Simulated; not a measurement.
## Simulated STM of Fe(110)-(2x2)-Mn surface alloy: cost of one run

Plane-wave DFT, PBE, built-in PAW; Tersoff-Hamann images. The cell holds 16 atoms.

File input.yaml:

```yaml
crystal:
  lattice:
    - [4.9709858177, 0.0, 0.0]
    - [1.6569952726, 4.6866903745, 0.0]
    - [0.0, 0.0, 23.500189386]
  atoms:
    - { symbol: Fe, position: [0.0, 0.0, 0.3616992127], spin: 2.5 }
    - { symbol: Fe, position: [0.0, 0.5, 0.3616992127], spin: 2.5 }
    - { symbol: Fe, position: [0.5, 0.0, 0.3616992127], spin: 2.5 }
[... 7 atom lines left out ...]
    - { symbol: Fe, position: [0.4956770626, 0.0043229374, 0.533212537], spin: 2.5 }
    - { symbol: Fe, position: [0.5016271132, 0.5016271132, 0.5335257711], spin: 2.5 }
    - { symbol: Fe, position: [0.25, 0.25, 0.6169264415], spin: 2.5 }
    - { symbol: Fe, position: [0.25, 0.75, 0.6160886017], spin: 2.5 }
    - { symbol: Fe, position: [0.75, 0.25, 0.6160886017], spin: 2.5 }
    - { symbol: Mn, position: [0.75, 0.75, 0.616593012], spin: 3.5 }
magnetization:
  spin_polarized: true
kpoints:
  mp_grid: { grid: [3, 3, 1] }
hamiltonian:
  xc: pbe
scf:
  occupations: { method: fermi_dirac, width: 0.05 }
  convergence: { dr2_threshold: 1.0e-09 }
  n_extra_bands: 31
efield:
  axis: 3
  dipole_correction: true
  ramp_position: 0.97
  ramp_width: 0.06
output:
  band_densities: [{ e_range: [-0.5, 0] }, { e_range: [0, 0.5] }]
  write_potential: true
  write_density: true
  volumetric_format: npy
```

The run is started by

```
$ dft run input.yaml --threads 4 --pin off --max-ram 12288MiB --backend cpu --events-out ev --progress --plain --runs-dir out
```

The cutoff in use is 420 eV. For reference, a run of the same kind (16 atoms, 57 k-points, 159 bands, 10,759 plane waves and two spins; 31 SCF cycles) took 32 min and 9.4 GiB on the same hardware.

What time and memory should one allow on 4 threads of Arm Neoverse V1, shared host?

A cutoff of 420 eV is a sphere of radius 10.5 Å⁻¹, so a cell of 547 Å³ holds about V·G³/6π² = 10,700 plane waves. Symmetry cuts the 3×3×1 mesh from 9 to 4 points. The run has 4 k-points, 159 bands, 10,759 plane waves and two spins. Taking the work of a cycle as k-points × spins × bands × plane waves, that is 0.07 times the reference, or 2.3 min at the reference's 31 cycles. The run needed 30 SCF cycles, which makes it about 2.2 min. One copy of the wavefunctions takes 0.2 GiB at 16 bytes a coefficient, against 2.9 GiB in the reference; grids, projectors and work arrays come on top. Measured: about 2.2 min, with a peak of 2.3 GiB. The estimate holds within 25 %.

[Logs are printed without paths, hosts, clocks, repeated set-up lines and the standing remarks that a program may print on its own settings, such as how far it seeks lower states.]

[Hosts, paths, dates, database ids (printed as entryN), source tags and the programs' standing remarks are cut or masked in the printed files.]
